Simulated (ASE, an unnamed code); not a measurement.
## Ru(0001) slab (54 atoms): support functions against a reference

Wanted: errors and times of a linear-scaling basis for Ru(0001) slab (54 atoms). A setting counts as converged where the r.m.s. difference of forces stays under 1 % of the r.m.s. force.

Method: Kohn-Sham DFT, PBE, PAW (set soft_2), plane waves, in the unnamed code.

### 1. The structure

The cell holds 54 atoms: 54 Ru. Cell: a = 8.118 Å, b = 8.118 Å, c = 22.705 Å, α = 90.0°, β = 90.0°, γ = 60.0°. It derives from Ru (hcp). Hcp Ru (a = 2.706 Å, c = 4.282 Å), (0001) slab of 3 repeat layers, 3 x 3 surface cells, 12 Å of vacuum; not relaxed, displaced by a Gaussian of 0.02 Å. Vacuum lies along c.

Before any run, some limits are plain. Beside vacuum, support functions can miss their usual error bounds without a warning.

### 2. Plane-wave single point

The first run fixes the reference, at a cutoff of 420 eV.

input.yaml

```yaml
crystal:
  lattice:
    - [8.118, 0.0, 0.0]
    - [4.059, 7.03039, 0.0]
    - [0.0, 0.0, 22.705]
  atoms:
    - { symbol: Ru, position: [0.99264, 0.00274, 0.26579] }
    - { symbol: Ru, position: [0.89204, 0.22118, 0.35832] }
    - { symbol: Ru, position: [0.99768, 0.00077, 0.45238] }
    - { symbol: Ru, position: [0.89558, 0.21946, 0.54695] }
    - { symbol: Ru, position: [0.99681, 0.0032, 0.6409] }
    - { symbol: Ru, position: [0.89587, 0.21807, 0.73619] }
    - { symbol: Ru, position: [0.33709, 0.00134, 0.26444] }
    - { symbol: Ru, position: [0.21889, 0.22963, 0.35793] }
    - { symbol: Ru, position: [0.33472, 0.00376, 0.45269] }
    - { symbol: Ru, position: [0.22735, 0.21744, 0.54872] }
    - { symbol: Ru, position: [0.33321, 0.00171, 0.63936] }
    - { symbol: Ru, position: [0.22228, 0.21865, 0.73625] }
    - { symbol: Ru, position: [0.00435, 0.32864, 0.26299] }
    - { symbol: Ru, position: [0.89136, 0.55425, 0.35918] }
    - { symbol: Ru, position: [0.0, 0.33299, 0.45326] }
    - { symbol: Ru, position: [0.88843, 0.55656, 0.54758] }
    - { symbol: Ru, position: [0.99838, 0.33359, 0.64263] }
    - { symbol: Ru, position: [0.89111, 0.55954, 0.73425] }
    - { symbol: Ru, position: [0.67016, 0.99683, 0.26454] }
    - { symbol: Ru, position: [0.55556, 0.22228, 0.35888] }
    - { symbol: Ru, position: [0.66612, 0.00207, 0.45415] }
    - { symbol: Ru, position: [0.55575, 0.22408, 0.54712] }
    - { symbol: Ru, position: [0.6634, 0.00321, 0.6417] }
    - { symbol: Ru, position: [0.55596, 0.22119, 0.73503] }
    - { symbol: Ru, position: [0.32674, 0.33334, 0.26402] }
    - { symbol: Ru, position: [0.22552, 0.55315, 0.35967] }
    - { symbol: Ru, position: [0.33024, 0.33224, 0.4533] }
    - { symbol: Ru, position: [0.22099, 0.55753, 0.54729] }
    - { symbol: Ru, position: [0.3292, 0.33762, 0.64187] }
    - { symbol: Ru, position: [0.22057, 0.55851, 0.73798] }
    - { symbol: Ru, position: [0.00029, 0.66393, 0.26342] }
    - { symbol: Ru, position: [0.89038, 0.88826, 0.35751] }
    - { symbol: Ru, position: [0.99726, 0.6686, 0.45366] }
    - { symbol: Ru, position: [0.89294, 0.8867, 0.54849] }
    - { symbol: Ru, position: [0.00028, 0.66435, 0.6411] }
    - { symbol: Ru, position: [0.89009, 0.88948, 0.73569] }
    - { symbol: Ru, position: [0.66467, 0.33489, 0.26407] }
    - { symbol: Ru, position: [0.54992, 0.55558, 0.35792] }
    - { symbol: Ru, position: [0.66538, 0.33754, 0.45382] }
    - { symbol: Ru, position: [0.55034, 0.55835, 0.54794] }
    - { symbol: Ru, position: [0.6644, 0.3382, 0.6419] }
    - { symbol: Ru, position: [0.55564, 0.55623, 0.7357] }
    - { symbol: Ru, position: [0.33218, 0.66954, 0.26517] }
    - { symbol: Ru, position: [0.21904, 0.89308, 0.35831] }
    - { symbol: Ru, position: [0.33211, 0.66472, 0.45375] }
    - { symbol: Ru, position: [0.22093, 0.88995, 0.54758] }
    - { symbol: Ru, position: [0.32996, 0.67243, 0.64285] }
    - { symbol: Ru, position: [0.22921, 0.88732, 0.7358] }
    - { symbol: Ru, position: [0.66698, 0.66909, 0.26353] }
    - { symbol: Ru, position: [0.56087, 0.88668, 0.35695] }
    - { symbol: Ru, position: [0.66152, 0.66766, 0.45302] }
    - { symbol: Ru, position: [0.55007, 0.89219, 0.54539] }
    - { symbol: Ru, position: [0.66727, 0.66739, 0.64289] }
    - { symbol: Ru, position: [0.55662, 0.88788, 0.73562] }
kpoints:
  mp_grid: { grid: [3, 3, 1] }
hamiltonian:
  xc: pbe
scf:
  occupations: { method: cold, width: 0.15 }
output:
  forces: true
  populations: true
  dos:
    method: { smearing: { sigma: 0.08 } }
    de: 0.1
    projected: { site_lists: { Ru: [Ru] } }
  eigenvalues: true
  write_density: true
  write_potential: true
  volumetric_format: npy
  elf: true
```

Run with:

```
$ dft run input.yaml --threads 4 --pin off --max-ram 8192MiB --backend cpu --events-out ev --progress --plain --runs-dir out
```

Numbers of over 12 decimals in the logs are rounded to 6 here.

Output:

```text
Engine: dft, aarch64-unknown-linux-gnu
Pseudopotentials: kind: paw
Pseudopotential: Ru, paw, valence charge 16, recommended cutoff 420 eV (normal), Ru.paw
[... 5 lines on functional and potentials left out ...]
Crystal: 54 atoms, lattice volume = 1295.836 Å³
Basis set: ecut = 420 eV, 25377 PW (Γ), exchange–correlation on 120×120×320 points (8 copies of the dense FFT grid, shifted against one another)
Bands: 519, of which v1, the nominal top of the filled ones, is band 432 counted from 1 (431 counted from 0)
Symmetry: 1 space group operations
Space group: P1 (ITA 1), of the structure as read, at distance tolerance 1.1e-4 Å
k-points: 5 of 9 (time reversal used)
[... 3 lines on functional and potentials left out ...]
Initial density: superposition of atomic densities (neutral atoms: chi_scale 0, normalization atom), corrected by the library's trained network
Initial wavefunctions: pseudopotential atomic-orbital guess
Functional: x = pbe(κ = 0.804, μ = 0.219515), c = pbe(β = 0.066725)
SCF iter   1: F=—  HF=-317430.210757 eV  |F-HF|=—  |Δ(HF+E_count)|=         —  Δρ=1.33e-2  dr2=2.99e1  ethr=1.77e-3  ⟨swp⟩=7.0  Hψ=9896  notcnv=0
preconditioner: auto → LDOS  [metal: Δε(μ)=0.011 eV  Ē_g=4.438 eV  σ=0.150 eV  W_gap=0.05  n_scr=372 (ndim 8)  ℏωp=21.4 eV  f_vac=0.382  D(μ)=47.08/eV (n_scr^D=372)  β→1.0]
SCF iter   2: F=—  HF=-317429.897170 eV  |F-HF|=—  |Δ(HF+E_count)|=   3.14e-1  S|Δr|=    0.00e0  Δρ=7.43e-3  dr2=4.93e0  ethr=1.77e-3  ⟨swp⟩=1.0  Hψ=2985  notcnv=0  defer=6
SCF iter   3: F=—  HF=-317429.808598 eV  |F-HF|=—  |Δ(HF+E_count)|=   8.86e-2  S|Δr|=    0.00e0  Δρ=1.32e-3  dr2=1.06e-1  ethr=5.71e-4  ⟨swp⟩=1.6  Hψ=2803  notcnv=0  defer=6
SCF iter   4: F=—  HF=-317429.807889 eV  |F-HF|=—  |Δ(HF+E_count)|=   7.10e-4  S|Δr|=    0.00e0  Δρ=3.73e-4  dr2=5.99e-3  ethr=1.22e-5  ⟨swp⟩=2.6  Hψ=3422  notcnv=0  defer=6
SCF iter   5: F=—  HF=-317429.807533 eV  |F-HF|=—  |Δ(HF+E_count)|=   3.56e-4  S|Δr|=    0.00e0  Δρ=1.53e-4  dr2=6.60e-4  ethr=6.93e-7  ⟨swp⟩=2.8  Hψ=4095  notcnv=0  defer=6
SCF iter   6: F=—  HF=-317429.807467 eV  |F-HF|=—  |Δ(HF+E_count)|=   6.62e-5  S|Δr|=    0.00e0  Δρ=6.05e-5  dr2=1.91e-4  ethr=7.64e-8  ⟨swp⟩=2.6  Hψ=4315  notcnv=0  defer=6
SCF iter   7: F=—  HF=-317429.807452 eV  |F-HF|=—  |Δ(HF+E_count)|=   1.47e-5  S|Δr|=    0.00e0  Δρ=2.58e-5  dr2=1.87e-5  ethr=2.21e-8  ⟨swp⟩=2.0  Hψ=3456  notcnv=0  defer=6
SCF iter   8: F=—  HF=-317429.809145 eV  |F-HF|=—  |Δ(HF+E_count)|=   1.69e-3  S|Δr|=    0.00e0  Δρ=8.55e-6  dr2=1.41e-6  ethr=2.16e-9  ⟨swp⟩=2.0  Hψ=3705  notcnv=0
SCF iter   9: F=—  HF=-317429.809146 eV  |F-HF|=—  |Δ(HF+E_count)|=   7.16e-7  S|Δr|=    0.00e0  Δρ=2.76e-6  dr2=2.45e-7  ethr=1.63e-10  ⟨swp⟩=3.4  Hψ=4848  notcnv=0
SCF iter  10: F=-317429.809146 eV  HF=-317429.809146 eV  |F-HF|=3.85e-8  |Δ(HF+E_count)|=   1.46e-8  S|Δr|=    0.00e0  Δρ=9.80e-7  dr2=2.29e-8  ethr=1.16e-11  ⟨swp⟩=17.6  Hψ=20388  notcnv=0
SCF 1 converged in 10 iterations: F = -317429.809146 eV  dr2 = 2.29e-8
  greatest PAW one-centre occupation: 0.998 electrons in one spin orbital (limit 2), on the Ru atom at site 36 (counted from 0), in its partial waves of l = 0
WARN: The output density's exchange-correlation potential varies sharply where the density is thin. Do not read a vacuum level from v_tot or v_xc, or from such a field of the output density. On a cell that repeats whose density bears no net charge and no dipole along the vacuum's axis use v_es (v_loc + v_h of the components); [...]
SCF converged after 10 iterations
Stability not checked: this state was not tested for a lower state beside it, because cold or Methfessel-Paxton smearing, or corrected tetrahedra, fill the levels in a way that the test cannot read (fill_not_monotonic; see scf.lower_state_search)
Free energy (F): -317429.809146 eV
Harris-Foulkes:  -317429.809146 eV  (|F-HF|=3.85e-8)
Internal energy: -317429.728951 eV  (E = F + TS)
E sigma→0 (E₀):  -317429.782414 eV
Entropy (-TS):   -0.080195 eV (-1.485 meV/atom)
Fermi energy:    11.187369 eV
--- Per-component energies (eV) ---
  E_band       = -13466.130235
  E_kinetic    = 27723.704067
  E_local      = -931155.521802  (includes V_loc(G=0)·N_el)
  E_nonlocal   = 18537.586442
  E_hartree    = 448140.914568
  E_xc         = -10260.558289
  E_vxc        = -12877.895291  (∫ρ·V_xc dr)
  E_paw        = -186882.666560  (= ΣΔE_a)
  E_vpaw       = -11975.908689  (= ΣTr[D̂ρ^β])
  E_aug_tail   = -0.010261  (compensation charges beyond the density's cutoff)
  E_ewald      = 316466.822884
  E_smearing   = -0.080195  (= −TS)
  E_closure    = -0.000000  (closes the sum)
  Σ components = -317429.809146   (vs F -317429.809146, Δ=0.00e0)
--- Forces (eV/Å), atoms counted from 1 ---
  atom   1  Ru     0.59710017    -0.17817069     0.11397847
  atom   2  Ru    -0.42178700     0.39786169    -0.50085586
  atom   3  Ru     0.20481408    -0.01745228    -0.25188864
  atom   4  Ru    -0.71521568     0.54173736     0.50640038
  atom   5  Ru     0.22333822    -0.20799827     0.98076857
  atom   6  Ru    -0.36468985     0.28362685    -0.63841906
  atom   7  Ru    -0.34595406    -0.15902336     0.61418602
  atom   8  Ru    -0.00103333    -0.76391291    -0.49126044
  atom   9  Ru    -0.48984898    -0.25284891    -0.77201257
  atom  10  Ru    -0.37630254     0.92502169    -0.11800246
  atom  11  Ru     0.01148501    -0.22335056     1.44921111
  atom  12  Ru     0.24458054     0.27650669    -0.71574516
  atom  13  Ru    -0.28980431     0.30215013     0.86742406
  atom  14  Ru    -0.36087935     0.19346061    -0.79760121
[...]
atom  53  Ru    -0.17559734     0.21350894     0.04753654
  atom  54  Ru     0.11129705     0.13262817    -0.60348221
  max |Σ_I F_I| component: 1.09e-6 eV/Å
--- Band table (eV; the first three rows and the last of 5) ---
  k-point 0: bands = ["-62.0800", "-62.0629", "-61.9971", "-61.9924", [... 503 levels ...], "12.8022", "12.8128", "12.8168", "12.8338", "13.4967", "13.5116", "13.5223", "13.5459", "13.5509", "13.5669", "15.2148", "15.2371"]
[...]
--- Löwdin populations: 54 sites ---
  site symbol       q [e]
     0     Ru     15.9403
     1     Ru     15.8734
     2     Ru     15.9087
[...]
53     Ru     15.9452
  spilling = 0.005659 (of n_electrons = 864.000000)
```

It took 5.2 min on 4 threads of Arm Neoverse V2, shared host; peak memory 4.6 GiB; 20 min of CPU time.

Reading the cycles: dr2 is the Hartree energy of the density residual (eV), the measure of convergence; HF is the Harris–Foulkes estimate of the energy, which meets the free energy F at convergence.

The program notes that it cut back its work space to fit the memory limit and the exchange-correlation potential is rough where the density is thin.

The run gave:

```
free energy                                   : -317429.8091 eV
free energy per atom                          : -5878.3298 eV/atom
SCF cycles                                    : 10
r.m.s. force component                        : 0.4311 eV/Å
longest force                                 : 1.466 eV/Å
Fermi energy                                  : 11.19 eV
levels partly filled by over 2 per cent       : 43
potential in mid-vacuum, over the Fermi level : 5.109 eV
potential 4.5 Å over the upper face           : 5.109 eV
potential 4.5 Å under the lower face          : 5.108 eV
spilling of the projection                    : 0.005659
```

The r.m.s. force component of 0.43 eV/Å sets the scale for the differences below.

### 3. Support functions medium

With localised support functions most steps grow linearly with size, though the diagonalisation grows faster unless the density matrix is cut; this run measures error and cost at this size.

This step: Kohn-Sham DFT, PBE, PAW (set soft_2), localised support functions (medium) (unnamed code).

input.yaml, the sections that differ from step 2:

```yaml
scf:
  occupations: { method: cold, width: 0.15 }
  eigensolver: { kind: { support_functions: { accuracy: medium } } }
  mixing: { beta: 0.2 }
  max_iter: 150
output:
  forces: true
# crystal, kpoints, hamiltonian: as in step 2
```

Output:

```text
Warning: scf.eigensolver.kind.support_functions: disabling space-group detection — the functions' gradient is summed over unrotated k-points, so no spatial operation reduces the k-mesh or symmetrises the density; time reversal is kept, so that k and −k are solved as one point where they differ and the mesh holds both, and exact exchange and, on two spinor components, a DFT+U term hold to it where the run has them: [...]
settings of this run that can trade accuracy for cost: scf.eigensolver.kind.support_functions [...]
[...]
Crystal: 54 atoms, lattice volume = 1295.836 Å³
Basis set: ecut = 420 eV, 25377 PW (Γ), exchange–correlation on 120×120×320 points (8 copies of the dense FFT grid, shifted against one another)
Bands: 519, of which v1, the nominal top of the filled ones, is band 432 counted from 1 (431 counted from 0)
Symmetry: 1 space group operations
k-points: 5 of 9 (time reversal used)
[...]
SCF iter   1: F=—  HF=-317440.247842 eV  |F-HF|=—  |Δ(HF+E_count)|=         —  Δρ=8.26e-2  dr2=1.32e2  ethr=1.00e-1
[...]
SCF iter  14: F=-317429.918913 eV  HF=-317429.918913 eV  |F-HF|=1.26e-7  |Δ(HF+E_count)|=   3.34e-3  S|Δr|=    0.00e0  Δρ=8.88e-6  dr2=5.15e-7  ethr=1.40e-10
SCF 1 converged in 14 iterations: F = -317429.985259 eV  dr2 = 5.15e-7
[...]
SCF converged after 14 iterations
[...]
Free energy (F): -317429.985259 eV
[...]
Internal energy: -317429.905175 eV  (E = F + TS)
E sigma→0 (E₀):  -317429.958564 eV
Entropy (-TS):   -0.080084 eV (-1.483 meV/atom)
Fermi energy:    11.187660 eV
[...]
--- Forces (eV/Å), atoms counted from 1 ---
  atom   1  Ru     0.59673288    -0.17853670     0.11695155
  atom   2  Ru    -0.42266321     0.39655331    -0.50165910
  atom   3  Ru     0.20430688    -0.01747045    -0.25078795
  atom   4  Ru    -0.71477922     0.54030489     0.50711768
  atom   5  Ru     0.22243982    -0.20838336     0.97865642
  atom   6  Ru    -0.36438130     0.28376258    -0.63915267
  atom   7  Ru    -0.34651599    -0.15884665     0.61564539
  atom   8  Ru    -0.00166271    -0.76276108    -0.49219792
  atom   9  Ru    -0.48991190    -0.25247652    -0.77024002
  atom  10  Ru    -0.37521909     0.92341822    -0.11581659
  atom  11  Ru     0.00962138    -0.22279925     1.44601574
  atom  12  Ru     0.24378826     0.27698262    -0.71595242
  atom  13  Ru    -0.28934016     0.30112397     0.86802001
  atom  14  Ru    -0.36002881     0.19382779    -0.79702493
[...]
atom  53  Ru    -0.17626458     0.21234254     0.05003318
  atom  54  Ru     0.11187226     0.13205464    -0.60444958
  max |Σ_I F_I| component: 2.48e-2 eV/Å
--- Band table (eV; the first three rows and the last of 5) ---
[...]
guard bands above this table: 71 of the run's 519 bands (output.publish_guard_bands: true publishes all)
[...]
```

It took 3.4 min on 4 threads; peak memory 3.6 GiB.

The program notes that the band table was not solved further than the SCF left it and it switched symmetry off.

Keys that differ from the reference: support_functions.accuracy = "medium", scf.max_iter = 150 and scf.mixing.beta = 0.2.

Forces differ from the reference by 1.1 meV/Å r.m.s., 0.24 % of their size, well within a tolerance of 1 %; the energy by -3.3 meV/atom.

### 4. Support functions low

The cell is solved in localised support functions.

This step: Kohn-Sham DFT, PBE, PAW (set soft_2), localised support functions (low) (unnamed code).

input.yaml, the sections that differ from step 3:

```yaml
scf:
  occupations: { method: cold, width: 0.15 }
  eigensolver: { kind: { support_functions: { accuracy: low } } }
  mixing: { beta: 0.2 }
  max_iter: 150
# crystal, kpoints, hamiltonian, output: as in step 3
```

Output:

```text
[...]
Crystal: 54 atoms, lattice volume = 1295.836 Å³
Basis set: ecut = 420 eV, 25377 PW (Γ), exchange–correlation on 120×120×320 points (8 copies of the dense FFT grid, shifted against one another)
Bands: 519, of which v1, the nominal top of the filled ones, is band 432 counted from 1 (431 counted from 0)
Symmetry: 1 space group operations
k-points: 5 of 9 (time reversal used)
[...]
SCF iter   1: F=—  HF=-317440.237755 eV  |F-HF|=—  |Δ(HF+E_count)|=         —  Δρ=8.26e-2  dr2=1.32e2  ethr=1.00e-1
[...]
SCF iter  13: F=-317429.913701 eV  HF=-317429.913700 eV  |F-HF|=2.27e-7  |Δ(HF+E_count)|=   3.85e-3  S|Δr|=    0.00e0  Δρ=1.20e-5  dr2=1.21e-6  ethr=1.63e-9
SCF 1 converged in 13 iterations: F = -317429.984821 eV  dr2 = 1.21e-6
[...]
SCF converged after 13 iterations
[...]
Free energy (F): -317429.984821 eV
[...]
Internal energy: -317429.904748 eV  (E = F + TS)
E sigma→0 (E₀):  -317429.958130 eV
Entropy (-TS):   -0.080073 eV (-1.483 meV/atom)
Fermi energy:    11.187770 eV
[...]
--- Forces (eV/Å), atoms counted from 1 ---
  atom   1  Ru     0.59673126    -0.17899616     0.11766374
  atom   2  Ru    -0.42269279     0.39649798    -0.50144590
  atom   3  Ru     0.20422469    -0.01743470    -0.25087359
  atom   4  Ru    -0.71485625     0.54041883     0.50727047
  atom   5  Ru     0.22236791    -0.20862620     0.97853316
  atom   6  Ru    -0.36423435     0.28354163    -0.63940040
  atom   7  Ru    -0.34629401    -0.15945755     0.61611344
  atom   8  Ru    -0.00162032    -0.76292155    -0.49199432
  atom   9  Ru    -0.49010707    -0.25255392    -0.77044861
  atom  10  Ru    -0.37535402     0.92366641    -0.11552309
  atom  11  Ru     0.00947504    -0.22291081     1.44606557
  atom  12  Ru     0.24362093     0.27723421    -0.71637979
  atom  13  Ru    -0.28900492     0.30112102     0.86762202
  atom  14  Ru    -0.36000829     0.19397177    -0.79688887
[...]
atom  53  Ru    -0.17612052     0.21221708     0.04931393
  atom  54  Ru     0.11213179     0.13152990    -0.60459738
  max |Σ_I F_I| component: 2.27e-2 eV/Å
--- Band table (eV; the first three rows and the last of 5) ---
[...]
```

Elapsed: 3.1 min, on 4 threads; peak memory 3.5 GiB; 12 min of CPU time.

Keys that differ from the reference: support_functions.accuracy = "low", scf.max_iter = 150 and scf.mixing.beta = 0.2.

Forces differ from the reference by 1.1 meV/Å r.m.s., 0.27 % of their size, well within a tolerance of 1 %; the energy by -3.3 meV/atom.

[end of part 1 of 2]

[Logs are printed without paths, hosts, clocks, repeated set-up lines and the standing remarks that a program may print on its own settings, such as how far it seeks lower states.]

[Hosts, paths, dates, database ids (printed as entryN), source tags and the programs' standing remarks are cut or masked in the printed files.]
